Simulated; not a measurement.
## Si/CeO2/CoSi2: a contact from a semiconductor to a metal

Aim: where the metal's Fermi level sits in the semiconductor's gap in Si/CeO2/CoSi2, and what the stack passes. The semiconductor is Si diamond(111), undoped, with its far face capped by hydrogen, and the metal is CoSi2 fluorite(111) turned by 180 degrees (type B), with CeO2 fluorite(111) between them (whole trilayers). After relaxation the nearest pair at the metal is Si–O at 1.70 Å, along the normal. The common net has a side of 3.868 Å, which strains the semiconductor by +0.0 %, the layer between by +0.2 % and the metal by +2.1 %, against typed lattice constants near PBE's. The first steps treat the bulk crystals alone.

Main program and level: unnamed code; PBE DFT, plane waves, PAW files, in the first sound run; inputs show where later runs differ.

Most raw output is cut from this account.

### Step 1. Starting point

Symmetry: Fd-3m, No. 227, cubic system. The conventional cell has a = 5.470 Å, b = 5.470 Å, c = 5.470 Å, α = 90.00°, β = 90.00°, γ = 90.00°. Nearest to Si lie 4 Si at 2.37 Å.

Coordinates:

```cif
data_structure
_symmetry_space_group_name_H-M 'Fd-3m:1'
_symmetry_Int_Tables_number 227
_cell_length_a 5.4701
_cell_length_b 5.4701
_cell_length_c 5.4701
_cell_angle_alpha 90.000
_cell_angle_beta 90.000
_cell_angle_gamma 90.000
_cell_volume 163.67
loop_
_atom_site_label
_atom_site_type_symbol
_atom_site_symmetry_multiplicity
_atom_site_Wyckoff_symbol
_atom_site_fract_x
_atom_site_fract_y
_atom_site_fract_z
_atom_site_occupancy
Si1 Si 8 b 0.50000 0.00000 0.00000 1
```

### Step 2. The strained electrode, 6 atoms

The electrode is held to the junction's net and relaxed along the normal; its spacing is used for the ideal lead layers.

Contents of input.yaml:

```yaml
crystal:
  lattice:
    - [3.868, 0.0, 0.0]
    - [-1.934, 3.3497862618, 0.0]
    - [0.0, 0.0, 9.474102032]
  atoms:
    - { symbol: Si, position: [0.0, 0.0, 0.0] }
    - { symbol: Si, position: [0.0, 0.0, 0.25] }
    - { symbol: Si, position: [0.3333333333, 0.6666666667, 0.3333333333] }
    - { symbol: Si, position: [0.3333333333, 0.6666666667, 0.5833333333] }
    - { symbol: Si, position: [0.6666666667, 0.3333333333, 0.6666666667] }
    - { symbol: Si, position: [0.6666666667, 0.3333333333, 0.9166666667] }
kpoints:
  mp_grid: { grid: [12, 12, 3] }
scf:
  occupations: { method: fermi_dirac, width: 0.1 }
  max_iter: 150
hamiltonian:
  xc: pbe
relax:
  f_tol: 0.01
  max_steps: 40
  cell: { fix: [a, b, angles] }
```

The run is started by

```
> dft run input.yaml --threads 8 --pin off --max-ram 24576MiB --backend cpu --events-out ev --progress --plain --runs-dir out
```

The job ended after 1.5 s (8 threads of Arm Neoverse V2, shared host; peak memory 0.51 GiB).

Little changed from the start: no atom moved by 0.005 Å and no cell edge by 0.1 %.

This step gave:

```
free energy  : -3814.8612 eV
Fermi energy : 6.322 eV
pressure     : 0.002930 GPa
```

### Step 3. The strained electrode, 9 atoms

System of this step: CoSi2. The structure is trigonal, space group R-3m (No. 166). The conventional cell has a = 3.868 Å, b = 3.868 Å, c = 9.150 Å, α = 90.00°, β = 90.00°, γ = 120.00°. Nearest to Si lie 4 Co at 2.29 to 2.36 Å. Nearest to Co lie 8 Si at 2.29 to 2.36 Å. Farther neighbours are not listed.

input.yaml, the sections that differ from step 2:

```yaml
crystal:
  lattice:
    - [3.868, 0.0, 0.0]
    - [-1.934, 3.3497862618, 0.0]
    - [0.0, 0.0, 9.150208531]
  atoms:
    - { symbol: Si, position: [0.0, 0.0, 0.0] }
    - { symbol: Co, position: [0.6666666667, 0.3333333333, 0.0833333333] }
    - { symbol: Si, position: [0.3333333333, 0.6666666667, 0.1666666667] }
    - { symbol: Si, position: [0.6666666667, 0.3333333333, 0.3333333333] }
    - { symbol: Co, position: [0.3333333333, 0.6666666667, 0.4166666667] }
    - { symbol: Si, position: [0.0, 0.0, 0.5] }
    - { symbol: Si, position: [0.3333333333, 0.6666666667, 0.6666666667] }
    - { symbol: Co, position: [0.0, 0.0, 0.75] }
    - { symbol: Si, position: [0.6666666667, 0.3333333333, 0.8333333333] }
# kpoints, scf, hamiltonian, relax: as in step 2
```

Wall time 13 s (8 threads); peak memory 0.73 GiB; 94 s of CPU time.

This run has no spin polarisation, although Co can carry a moment.

The steps of the relaxation:

| step | energy less that of the first step (eV) | largest force component (eV/Å) | pressure (GPa) | volume (Å³) |
| --- | --- | --- | --- | --- |
| 1 | 0.0000 | 0.3443 | -4.13 | 118.56 |
| 2 | -0.0192 | 0.2098 | -4.32 | 118.62 |
| 3 | -0.0307 | 0.0040 | -4.33 | 118.56 |
| 4 | -0.0308 | 0.0004 | -4.42 | 118.63 |
| 5* | -0.0308 | 0.0004 | -4.42 | 118.63 |
| 6 | -0.0308 | 0.0001 | -4.45 | 118.65 |
| 7* | -0.0308 | 0.0001 | -4.45 | 118.65 |

Relaxation steps marked * repeat the geometry before them on a plane-wave basis chosen anew for their cell, so energy and pressure can jump there.

Forces are held to the 36 operations that the run works with; a distortion that breaks them can't arise in this run.

```
conventional cell, symmetrised  before  after  change
                         a (Å)   3.868  3.868  -0.0 %
                         b (Å)   3.868  3.868  -0.0 %
                         c (Å)   9.150  9.157  +0.1 %
              volume (Å³/atom)   13.17  13.18  +0.1 %
```

The atoms that moved most (Å, as changes of fractional coordinates times the final cell):

| atom | dx | dy | dz | length |
| --- | --- | --- | --- | --- |
| Si4 | 0.000 | 0.000 | 0.029 | 0.029 |
| Si3 | 0.000 | 0.000 | -0.029 | 0.029 |
| Si1 | 0.000 | 0.000 | 0.029 | 0.029 |
| Si6 | 0.000 | 0.000 | -0.029 | 0.029 |
| Si7 | 0.000 | 0.000 | 0.029 | 0.029 |
| Si9 | 0.000 | 0.000 | -0.029 | 0.029 |

This step gave:

* free energy: -19197.5017 eV
* Fermi energy: 12.41 eV
* pressure: -4.446 GPa

The relaxation ends with a largest force component of 1.3e-4 eV/Å.

### Step 4. Relaxation

System of this step: Si/CeO2/CoSi2. The cell holds 21 atoms: 9 Si, 6 O, 3 Ce, 2 Co and 1 H. Cell: a = 3.868 Å, b = 3.868 Å, c = 38.429 Å, α = 90.0°, β = 90.0°, γ = 120.0°. Vacuum lies along c.

The bonds at the contact set its dipole, and with it the barrier heights, so the interface is relaxed first in a short slab. The dipole correction removes the field between the unlike outer faces.

Contents of input.yaml:

```yaml
crystal:
  lattice:
    - [3.868, 0.0, 0.0]
    - [-1.934, 3.3497862618, 0.0]
    - [0.0, 0.0, 38.4287110522]
  atoms:
    - { symbol: Si, position: [0.0, 0.0, 0.2081776823] }
    - { symbol: Si, position: [0.33333333, 0.66666667, 0.2287224386] }
    - { symbol: Si, position: [0.33333333, 0.66666667, 0.2903567074] }
    - { symbol: Si, position: [0.66666667, 0.33333333, 0.3109014637] }
    - { symbol: Si, position: [0.66666667, 0.33333333, 0.3725357325] }
    - { symbol: Si, position: [0.0, 0.0, 0.3930804888] }
    - { symbol: O, position: [0.0, 0.0, 0.4404409115] }
    - { symbol: Ce, position: [0.33333333, 0.66666667, 0.4609218161] }
    - { symbol: O, position: [0.66666667, 0.33333333, 0.4814027207] }
    - { symbol: O, position: [0.33333333, 0.66666667, 0.5223645298] }
    - { symbol: Ce, position: [0.66666667, 0.33333333, 0.5428454344] }
    - { symbol: O, position: [0.0, 0.0, 0.563326339] }
    - { symbol: O, position: [0.66666667, 0.33333333, 0.6042881481] }
    - { symbol: Ce, position: [0.0, 0.0, 0.6247690527] }
    - { symbol: O, position: [0.33333333, 0.66666667, 0.6452499573] }
    - { symbol: Si, position: [0.33333333, 0.66666667, 0.69261038] }
    - { symbol: Co, position: [0.0, 0.0, 0.7124527675] }
    - { symbol: Si, position: [0.66666667, 0.33333333, 0.7322951551] }
    - { symbol: Si, position: [0.0, 0.0, 0.7719799302] }
    - { symbol: Co, position: [0.66666667, 0.33333333, 0.7918223177] }
    - { symbol: H, position: [0.0, 0.0, 0.1691443669] }
kpoints:
  mp_grid: { grid: [8, 8, 1] }
scf:
  occupations: { method: fermi_dirac, width: 0.1 }
  max_iter: 150
hamiltonian:
  xc: pbe
efield:
  axis: 3
  dipole_correction: true
relax:
  f_tol: 0.04
  max_steps: 60
output:
  forces: true
```

Wall time 47 s (8 threads); peak memory 2.2 GiB; 6 min of CPU time.

This run has no spin polarisation although its electron count is odd.

Relaxation path:

```
step  energy less that of the first step (eV)  largest force component (eV/Å)
   1                                   0.0000                          3.1083
   2                                  -0.6390                          1.7096
   3                                  -0.9160                          0.5768
   4                                  -0.9807                          0.4862
   5                                  -1.0072                          0.3043
   6                                  -1.0147                          0.0671
   7                                  -1.0154                          0.0154
```

The run keeps the 6 symmetry operations that it works with, so distortions that break them were not tested.

The atoms that moved most (Å):

```csv
atom,dx,dy,dz,length
O15,0.000,0.000,0.374,0.374
O7,0.000,0.000,-0.358,0.358
Si16,0.000,0.000,0.256,0.256
Si19,0.000,0.000,0.249,0.249
Si5,0.000,0.000,-0.230,0.230
Si4,0.000,0.000,-0.227,0.227
Si6,0.000,0.000,-0.223,0.223
Co17,0.000,0.000,0.220,0.220
```

This step gave:

```yaml
free_energy: -39138.5170 eV
fermi_energy: 5.113 eV
```

The largest force component on a free atom ends at 0.015 eV/Å. At one or more of this run's solves the program warned of density in the dipole ramp over its bound, where dipole, forces and levels can be off.

### Step 5. T(E) from the semiconductor into the metal, atomic planes in the barrier 9, gap between the electrodes 11.99 Å

This step: PBE DFT, plane waves, PAW files; ballistic transmission by layer matching between semi-infinite leads.

System of this step: Si/CeO2/CoSi2. The cell holds 57 atoms: 38 Si, 6 O, 3 Ce, 9 Co and 1 H. Cell: a = 3.868 Å, b = 3.868 Å, c = 96.417 Å, α = 90.0°, β = 90.0°, γ = 120.0°. Regions: left electrode, 20 atoms (20 Si); barrier, 9 atoms (6 O and 3 Ce); right electrode, 27 atoms (18 Si and 9 Co). Vacuum lies along c.

The semiconductor is one lead and the metal the other. The lead's open channels mark its band edges against the Fermi level.

Contents of input.yaml:

```yaml
crystal:
  lattice:
    - [3.868, 0.0, 0.0]
    - [-1.934, 3.3497862618, 0.0]
    - [0.0, 0.0, 96.4165976824]
  atoms:
    - { symbol: Si, position: [0.66666667, 0.33333333, 0.1607607027] }
    - { symbol: Si, position: [0.0, 0.0, 0.1689492151] }
    - { symbol: Si, position: [0.0, 0.0, 0.1935147522] }
    - { symbol: Si, position: [0.33333333, 0.66666667, 0.2017032646] }
    - { symbol: Si, position: [0.33333333, 0.66666667, 0.2262688017] }
    - { symbol: Si, position: [0.66666667, 0.33333333, 0.2344573141] }
    - { symbol: Si, position: [0.66666667, 0.33333333, 0.2590228512] }
    - { symbol: Si, position: [0.0, 0.0, 0.2672113635] }
[... 45 atom lines left out ...]
    - { symbol: Si, position: [0.66666667, 0.33333333, 0.8395764575] }
    - { symbol: Co, position: [0.33333333, 0.66666667, 0.8471866211] }
    - { symbol: Si, position: [0.0, 0.0, 0.8547967846] }
    - { symbol: H, position: [0.66666667, 0.33333333, 0.1452032154] }
kpoints:
  mp_grid: { grid: [8, 8, 1] }
scf:
  occupations: { method: fermi_dirac, width: 0.1 }
  max_iter: 150
hamiltonian:
  xc: pbe
efield:
  axis: 3
  dipole_correction: true
output:
  transmission:
    kmesh: [12, 12]
    e_range: [-2.5, 2.5]
    de: 0.05
    leads: [[8, 10], [42, 45]]
  dos: { projected: true, e_range: [-6, 5], de: 0.05 }
  write_potential: true
  write_density: true
  volumetric_format: npy
```

It took 4.2 min on 8 threads; peak memory 11 GiB.

This run has no spin polarisation, although Ce and Co can carry a moment.

Numbers from this step:

```
free energy                                         : -93470.9464 eV
Fermi energy                                        : 5.691 eV
level to which the leads are filled                 : 0 eV from the Fermi level
transmission at the Fermi level (a spin, zone mean) : 0
channels of the lower lead                          : 0
channels of the upper lead                          : 1.271
potential step in the lower lead                    : 29.3 meV
potential step in the upper lead                    : 9.3 meV
work function, upper face                           : 4.959 eV
work function, lower face                           : 4.238 eV
dipole moment                                       : -0.05158 e·Å
dipole field                                        : -0.007471 V/Å
```

One spin. Table of transmission, zone mean by energy, zero at the Fermi level:

```
energy (eV)  transmission, zone mean
      -2.50                   5.7e-4
      -2.35                   2.1e-4
      -2.15                   8.8e-5
      -2.00                   8.2e-5
      -1.80                   3.2e-5
      -1.65                   1.6e-5
      -1.45                   7.7e-6
      -1.30                   3.6e-6
      -1.10                   2.3e-6
      -0.95                   1.5e-6
      -0.80                   9.3e-7
      -0.60                   3.8e-7
      -0.45                  1.4e-11
      -0.25                        0
      -0.10                        0
       0.00                        0
       0.10                        0
       0.25                        0
       0.40                   0.0336
       0.45                   0.0131
       0.60                   0.0565
       0.75                   0.0153
       0.80                  0.00147
       0.90                   0.0358
       0.95                   7.0e-4
       1.10                   2.9e-5
       1.30                   1.5e-4
       1.45                   1.1e-4
       1.65                   2.0e-4
       1.80                   1.3e-4
       2.00                   1.4e-4
       2.15                   2.2e-4
       2.35                   9.5e-4
       2.50                  0.00526
```

One spin. Table of open channels, zone mean by energy, zero at the Fermi level:

| energy (eV) | lower lead | upper lead |
| --- | --- | --- |
| -2.400 | 1.63 | 1.15 |
| -2.200 | 1.59 | 1.44 |
| -2.000 | 1.47 | 1.55 |
| -1.800 | 1.34 | 2.10 |
| -1.600 | 1.02 | 1.79 |
| -1.400 | 0.771 | 1.24 |
| -1.200 | 0.646 | 1.72 |
| -1.000 | 0.312 | 1.63 |
| -0.800 | 0.271 | 1.67 |
| -0.600 | 0.146 | 1.94 |
| -0.400 | 0 | 1.79 |
| -0.200 | 0 | 1.60 |
| 0.000 | 0 | 1.27 |
| 0.200 | 0.0417 | 1.23 |
| 0.400 | 0.208 | 0.979 |
| 0.600 | 0.333 | 0.986 |
| 0.800 | 0.583 | 0.681 |
| 1.000 | 0.833 | 0.597 |
| 1.200 | 1.07 | 0.639 |
| 1.400 | 1.40 | 0.569 |
| 1.600 | 1.99 | 0.965 |
| 1.800 | 2.15 | 0.965 |
| 2.000 | 2.28 | 1.22 |
| 2.200 | 1.99 | 1.56 |
| 2.400 | 1.78 | 1.83 |

Projected DOS an atom over height of the atomic layer and energy from the Fermi level. Layers: H Si Si Si Si Si Si Si Si Si Si Si Si Si Si Si Si Si Si Si Si O Ce O O Ce O O Ce O Si Co Si Si Co Si Si Co Si Si Co Si Si Co Si Si Co Si Si Co Si Si Co Si Si Co Si; projections on atoms miss part of the total, and the computed bands can run out at the top of the range; a column is the mean of 4 neighbouring layers, the last of those left over.

Values in states/eV, 22 rows by 15 columns, each cell a mean:
```
0.48 0.53 0.53 0.48 0.51 0.27 0.03 0.24 0.52 0.57 0.56 0.56 0.50 0.40 0.34
0.53 0.73 0.68 0.65 0.59 0.22 0.01 0.13 0.40 0.49 0.54 0.50 0.52 0.47 0.54
0.31 0.51 0.54 0.62 0.56 0.22 0.05 0.11 0.13 0.22 0.26 0.23 0.22 0.29 0.68
0.16 0.30 0.30 0.34 0.43 0.28 0.70 0.67 0.17 0.15 0.12 0.11 0.11 0.18 0.50
0.07 0.15 0.17 0.19 0.20 2.32 3.08 3.12 0.18 0.17 0.16 0.17 0.17 0.21 0.41
0.02 0.07 0.09 0.10 0.14 5.93 4.93 5.00 0.24 0.25 0.24 0.23 0.20 0.23 0.28
0.00 0.00 0.00 0.01 0.04 0.75 0.47 0.62 0.36 0.31 0.40 0.33 0.36 0.58 0.74
0.01 0.01 0.01 0.00 0.00 0.02 0.02 0.46 0.61 0.58 0.84 0.60 0.63 0.88 0.70
0.08 0.12 0.13 0.10 0.07 0.02 0.00 0.49 0.64 0.71 1.09 0.74 0.73 1.05 0.53
0.16 0.26 0.25 0.22 0.15 0.05 0.00 0.75 0.75 0.75 1.42 0.81 0.78 1.78 0.44
0.36 0.52 0.45 0.43 0.34 0.10 0.01 1.44 1.40 1.37 2.46 1.32 1.38 2.45 0.57
0.46 0.61 0.62 0.60 0.60 0.16 0.01 1.07 1.02 0.99 1.66 0.97 0.91 1.49 0.65
0.56 0.67 0.65 0.66 0.74 0.22 0.05 0.54 0.48 0.56 0.80 0.53 0.57 0.90 0.77
0.59 0.65 0.68 0.65 0.71 0.34 0.91 0.49 0.50 0.54 0.75 0.58 0.56 0.73 0.61
0.59 0.79 0.83 0.85 0.75 0.61 1.90 0.47 0.47 0.49 0.62 0.48 0.48 0.60 0.35
0.51 0.56 0.48 0.49 0.59 0.61 1.45 0.60 0.75 0.86 1.00 0.84 0.84 0.99 0.49
0.41 0.58 0.63 0.63 0.59 0.75 1.31 0.65 0.93 0.94 1.05 0.96 0.93 0.83 0.41
0.60 0.50 0.51 0.56 0.50 1.23 1.16 0.54 0.58 0.48 0.46 0.44 0.48 0.42 0.29
0.31 0.28 0.31 0.34 0.31 0.78 1.38 0.48 0.42 0.43 0.42 0.46 0.44 0.34 0.24
0.09 0.13 0.12 0.13 0.20 0.63 1.03 0.73 0.35 0.27 0.23 0.25 0.25 0.24 0.20
0.11 0.16 0.15 0.15 0.29 1.39 0.80 0.95 0.30 0.30 0.27 0.31 0.31 0.28 0.23
0.13 0.19 0.17 0.17 0.28 1.06 0.37 0.75 0.26 0.24 0.22 0.23 0.25 0.19 0.19
```
Columns: height of the atomic layer (Å) from 16.1 to 82.4 (not evenly spaced); rows upwards: energy from the Fermi level (eV) from -6 to 2.45.

The semiconductor's channels close between -0.45 and +0.20 eV. In the worse lead the potential repeats within 29 meV, which the program flags as too much for a lead, so the lead is short or a field runs through it.

[end of part 1 of 2]

[Logs are printed without paths, hosts, clocks, repeated set-up lines and the standing remarks that a program may print on its own settings, such as how far it seeks lower states.]

[Hosts, paths, dates, database ids (printed as entryN), source tags and the programs' standing remarks are cut or masked in the printed files.]
